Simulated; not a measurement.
# From LDA to G0W0: ZnCdTeSe (zincblende [001] superlattice), part 3 of 3

Aim: the quasiparticle gap of ZnCdTeSe (zincblende [001] superlattice), starting from LDA.

LDA, then G0W0 on it, plane waves, PAW. Known limits of the many-body steps: finite bands, screening cutoff and k mesh; no spin-orbit coupling in G0W0; d shells not analysed.

So far. Step 2 (The LDA band structure): Over mesh and path the gap is 0.478 eV, direct, at k = Γ. Step 3 (One-shot GW): Over 12 of 18 irreducible mesh points the G0W0 gap is 1.284 eV, direct, at k = Γ. The LDA gap of this run on the mesh is 0.473 eV. The two states that bound the G0W0 gap lie that far apart at the start, so the correction of the gap is 1.284 − 0.473 = +0.811 eV. The start of this run differs from the step before in mesh (6×6×2 and 4×4×2).

### 4. Spin-orbit coupling

This run has two-component orbitals with spin-orbit coupling.

This step: DFT, LDA with spin-orbit coupling, plane waves, PAW.

Contents of input.yaml:

```yaml
crystal:
  lattice:
    - [4.2477516389, 0.0, 0.0]
    - [0.0, 4.2384241086, 0.0]
    - [0.0, 0.0, 23.9974504497]
  atoms:
    - { symbol: Cd, position: [0.0, 0.0, 0.0346465695] }
    - { symbol: Se, position: [0.5, 0.0, 0.097386858] }
    - { symbol: Cd, position: [0.5, 0.5, 0.1604098875] }
    - { symbol: Se, position: [0.0, 0.5, 0.2228865684] }
    - { symbol: Cd, position: [0.0, 0.0, 0.2857756091] }
    - { symbol: Se, position: [0.5, 0.0, 0.3482697111] }
    - { symbol: Cd, position: [0.5, 0.5, 0.4111120699] }
    - { symbol: Se, position: [0.0, 0.5, 0.4740668604] }
    - { symbol: Zn, position: [0.0, 0.0, 0.5266492238] }
    - { symbol: Te, position: [0.5, 0.0, 0.5885479153] }
    - { symbol: Zn, position: [0.5, 0.5, 0.6507445728] }
    - { symbol: Te, position: [0.0, 0.5, 0.7129711919] }
    - { symbol: Zn, position: [0.0, 0.0, 0.7754138374] }
    - { symbol: Te, position: [0.5, 0.0, 0.8376144462] }
    - { symbol: Zn, position: [0.5, 0.5, 0.9001038283] }
    - { symbol: Te, position: [0.0, 0.5, 0.9618497267] }
kpoints:
  mp_grid: { grid: [6, 6, 2] }
  band_path:
    path:
      - [0.0, 0.0, 0.0]
      - [0.5, 0.0, 0.0]
      - [0.5, 0.5, 0.0]
      - [0.0, 0.5, 0.0]
      - [0.0, 0.0, 0.5]
      - [0.5, 0.0, 0.5]
      - [0.5, 0.5, 0.5]
      - [0.0, 0.5, 0.5]
    npoints: 1
hamiltonian:
  xc: lda
scf:
  occupations: { method: fermi_dirac, width: 0.02 }
  n_extra_bands: 18
magnetization:
  noncollinear: true
  spin_orbit: true
output:
  eigenvalues: true
```

Launch:

```sh
$ dft run input.yaml --threads 3 --pin off --max-ram 92160MiB --backend cuda --events-out ev --progress --plain --runs-dir out --devices 1 --max-vram 13GiB
```

Numbers of over 12 decimals in the logs are rounded to 6 here.

What it wrote:

```text
[...]
GPUs: using 1 of 1 available (devices: 1).
[...]
non-collinear run that drives no moment, with spin-orbit: no starting moment large enough to seed its density (crystal.atoms[].spin), no starting occupations that ask for one, no magnetisation constraint and no magnetic field, so the semilocal B_xc is pinned to zero
[...]
GPU FFT provider: cuFFT
GPU libraries: cuBLAS 13.8.2, cuFFT 12.4.0, cuSOLVER 12.3.4
Crystal: 16 atoms, lattice volume = 432.045 Å³
Basis set: ecut = 420 eV, 8401 PW (Γ)
Bands: 274, of which v1, the nominal top of the filled ones, is band 256 counted from 1 (255 counted from 0)
Symmetry: 4 space group operations + 4 with time reversal
[...]
k-points: 32 of 72
Projection manifold: j_resolved (fully-relativistic pseudo-atomic orbitals)
[...]
GPU buffer pool allocated for 145800 grid points (all kernels)
[...]
SCF iter   1: F=—  HF=-94330.244155 eV  |F-HF|=—  |Δ(HF+E_count)|=         —  Δρ=3.88e-2  dr2=7.42e0  dr2_m=0.00e0 (ungated)  ethr=3.10e-3  |M|=0.00e0 ∫|m|=0.00e0 μB  |m|>n=0.0e0 m-floor=0.0e0 τ_xc=0.0e0  β_m=0.30  ⟨swp⟩=8.1  Hψ=46693  notcnv=0  defer=12
[...]
spin=Noncollinear: Resta preconditioning applied to the charge; magnetization (m_x, m_y, m_z) channels mix plain (no charge-response kernel on spin).
SCF iter   2: F=—  HF=-94328.615815 eV  |F-HF|=—  |Δ(HF+E_count)|=    1.63e0  Δρ=2.39e-2  dr2=2.86e0  dr2_m=0.00e0 (ungated)  ethr=2.90e-3  |M|=0.00e0 ∫|m|=0.00e0 μB  |m|>n=0.0e0 m-floor=0.0e0 τ_xc=0.0e0  β_m=0.51  ⟨swp⟩=2.0  Hψ=11178  notcnv=0  defer=342
[...]
SCF iter  11: F=-94327.554912 eV  HF=-94327.554912 eV  |F-HF|=5.20e-9  |Δ(HF+E_count)|=   3.00e-7  Δρ=3.91e-6  dr2=5.65e-8  dr2_m=0.00e0 (ungated)  ethr=3.91e-11  |M|=0.00e0 ∫|m|=0.00e0 μB  |m|>n=0.0e0 m-floor=0.0e0 τ_xc=0.0e0  ⟨swp⟩=9.8  Hψ=40087  notcnv=0
SCF 1 converged in 11 iterations: F = -94327.554912 eV  dr2 = 5.65e-8
[...]
SCF converged after 11 iterations
Magnetization: |M| = 0.0000 μB,  M = (+0.0000, +0.0000, +0.0000) μB
Absolute magnetization: 0.0000 μB (∫|m|)
  site 0: m = (+0.0000, +0.0000, +0.0000) μB, |m| = 0.0000 μB  (R = 1.07 Å)
  site 1: m = (+0.0000, +0.0000, +0.0000) μB, |m| = 0.0000 μB  (R = 1.07 Å)
  site 2: m = (+0.0000, +0.0000, +0.0000) μB, |m| = 0.0000 μB  (R = 1.07 Å)
  site 3: m = (+0.0000, +0.0000, +0.0000) μB, |m| = 0.0000 μB  (R = 1.07 Å)
  site 4: m = (+0.0000, +0.0000, +0.0000) μB, |m| = 0.0000 μB  (R = 1.07 Å)
  site 5: m = (+0.0000, +0.0000, +0.0000) μB, |m| = 0.0000 μB  (R = 1.07 Å)
  site 6: m = (+0.0000, +0.0000, +0.0000) μB, |m| = 0.0000 μB  (R = 1.07 Å)
  site 7: m = (+0.0000, +0.0000, +0.0000) μB, |m| = 0.0000 μB  (R = 1.02 Å)
[...]
site 12: m = (+0.0000, +0.0000, +0.0000) μB, |m| = 0.0000 μB  (R = 1.07 Å)
  site 13: m = (+0.0000, +0.0000, +0.0000) μB, |m| = 0.0000 μB  (R = 1.07 Å)
  site 14: m = (+0.0000, +0.0000, +0.0000) μB, |m| = 0.0000 μB  (R = 1.07 Å)
  site 15: m = (+0.0000, +0.0000, +0.0000) μB, |m| = 0.0000 μB  (R = 1.07 Å)
Free energy (F): -94327.554912 eV
[...]
Internal energy: -94327.554903 eV  (E = F + TS)
E sigma→0 (E₀):  -94327.554908 eV
Entropy (-TS):   -0.000010 eV (-0.001 meV/atom)
Fermi energy:    8.129547 eV
[...]
--- Band table (eV; the first three rows and the last of 32) ---
  k-point 0: bands = [... 252 lower, 7.7947, 7.7947, 7.9867, 7.9867, 8.2667, 8.2667, 9.6101, 9.6101, ... 14 higher]
  k-point 1: bands = [... 252 lower, 7.5587, 7.5587, 7.9646, 7.9646, 8.7290, 8.7290, 9.0794, 9.0794, ... 14 higher]
  k-point 2: bands = [... 252 lower, 7.4246, 7.4448, 7.7307, 7.7388, 9.1759, 9.1864, 9.6401, 9.6646, ... 14 higher]
  k-point 31: bands = [... 252 lower, 5.5362, 5.5362, 5.5653, 5.5653, 10.2205, 10.2205, 10.2296, 10.2296, ... 14 higher]
```

Wall time 37 s (1 × NVIDIA H100 80GB HBM3 (shared by 6 runs) with 3 threads of AMD EPYC 7R13 (Zen 3), shared host); peak memory 1.8 GiB; 72 s of CPU time.

Numbers from this step:

```
gap                  : 0.2800 eV
valence top at       : Γ
conduction bottom at : Γ
least direct gap     : 0.2800 eV
```

Over mesh and listed points the gap is 0.280 eV, direct, at k = Γ. LDA+SOC against LDA: 0.280 − 0.478 = −0.198 eV, with the same mesh, set of files (read in its fully relativistic form for the spin-orbit run) and cutoff, and both edges at the same k points. The spin-orbit run sees mesh and listed points alone, so its gap is an upper bound: the coupling can move an edge off these points, the more so as this crystal has no centre of inversion, and the change over the zone, its sign included where it is small, is not known.

### 5. The runs together

Each gap is the least one over the points named; times are wall times on shared hosts, not benchmarks. A G0W0 time includes the run's own self-consistent start. Runs with listed points see these and the mesh alone, so an edge that moves elsewhere is missed. Rows marked * are further runs, not shown as steps, whose inputs differ from the G0W0 step on the same start in the columns given; solver thresholds can differ too.

```csv
level,mesh,"files, cutoff","bands summed, screening",points,gap (eV),valence top,conduction bottom,least direct gap (eV),time
LDA,6×6×2,"soft_2 PAW, 420 eV",-,mesh and path,0.478,Γ,Γ,0.478,18 s
LDA+SOC,6×6×2,"soft_2 PAW, 420 eV",-,mesh and listed points,0.280,Γ,Γ,0.280,37 s
G0W0@LDA*,4×4×2,"soft_2 PAW, 420 eV","454, 48 eV",12 of 18 irreducible mesh points,1.408,Γ,Γ,1.408,3.2 min
G0W0@LDA,4×4×2,"soft_2 PAW, 420 eV","1417, 120 eV",12 of 18 irreducible mesh points,1.284,Γ,Γ,1.284,7.5 min
```

### 6. Outcome

| Property | Result |
| --- | --- |
| LDA gap over mesh and path | 0.478 eV, direct, at k = Γ |
| G0W0@LDA gap over 12 of 18 irreducible mesh points | 1.284 eV, direct, at k = Γ |
| LDA+SOC gap over mesh and listed points | 0.280 eV |
| GW settings | 4×4×2 mesh, 1289 empty bands, screening to 120 eV |
| known limits | finite bands, screening cutoff and k mesh; no spin-orbit coupling in G0W0; d shells not analysed |

In words: Over 12 of 18 irreducible mesh points the G0W0 gap is 1.284 eV, direct, at k = Γ. The LDA gap of this run on the mesh is 0.473 eV. The two states that bound the G0W0 gap lie that far apart at the start, so the correction of the gap is 1.284 − 0.473 = +0.811 eV. The valence state moves by 7.414 − 7.785 = −0.371 eV and the conduction state by 8.698 − 8.258 = +0.440 eV, on the run's own scale; with 454 bands the edge states move by +0.037 and +0.972 eV, so the split between the edges depends on the bands and cutoff. Both edges that LDA shows over mesh and path lie at k points where levels were corrected. Levels at other points were not corrected, so a lower G0W0 gap elsewhere in the zone is not ruled out. From 454 bands and 48 eV to 1417 bands and 120 eV the gap moves by 1.284 − 1.408 = −0.124 eV; bands and screening cutoff rise together, so their parts are not told apart. Two runs can't test a law of convergence, so the limit is not known. LDA+SOC against LDA: 0.280 − 0.478 = −0.198 eV, with the same mesh, set of files (read in its fully relativistic form for the spin-orbit run) and cutoff, and both edges at the same k points. The spin-orbit run sees mesh and listed points alone, so its gap is an upper bound: the coupling can move an edge off these points, the more so as this crystal has no centre of inversion, and the change over the zone, its sign included where it is small, is not known. What spin-orbit coupling does to the G0W0 levels was not computed, so no sum with the G0W0 gap is formed. For the G0W0 step: the program marks 32 of the 96 corrected levels as in doubt (Σc rises), neither edge state among them. The G0W0 runs are scalar-relativistic. One-shot GW is known to converge slowly in bands for compounds with shallow d shells. The cell holds Cd and Zn; the filling of the d shell and its place against the gap were not analysed here. No pair of G0W0 runs that differ in the mesh alone is shown (4×4×2 is a supercell whose nearest images lie 17 Å apart), so the error from the mesh is not known here. G0W0 is shown with one set of atomic data (soft_2 PAW), so the error from the files is not known here.

[Paths, hosts, dates, memory and timing lines, banners, echoed tables and standing remarks are left out of the program output.]

[Logs are printed without paths, hosts, clocks, repeated set-up lines and the standing remarks that a program may print on its own settings, such as how far it seeks lower states.]

[Runs of the session that timed out or met a known fault of the program may be left out.]

[Cells called generated may have been cut or substituted from an entry of the Crystallography Open Database or the Materials Project.]

[Hosts, paths, dates, database ids (printed as entryN), source tags and the programs' standing remarks are cut or masked in the printed files.]

[Where an RPA ε∞ is given, it is that of the G0W0 mesh and is not shown converged in it. Names of k-points follow the symmetry that the program found, which can be lower than the space group named. Band edges on a path are those of the sampled points; other points can move an edge, and change direct to indirect where valleys lie close.]

[Hybrid gaps are those of their k-mesh and are not shown converged in it.]
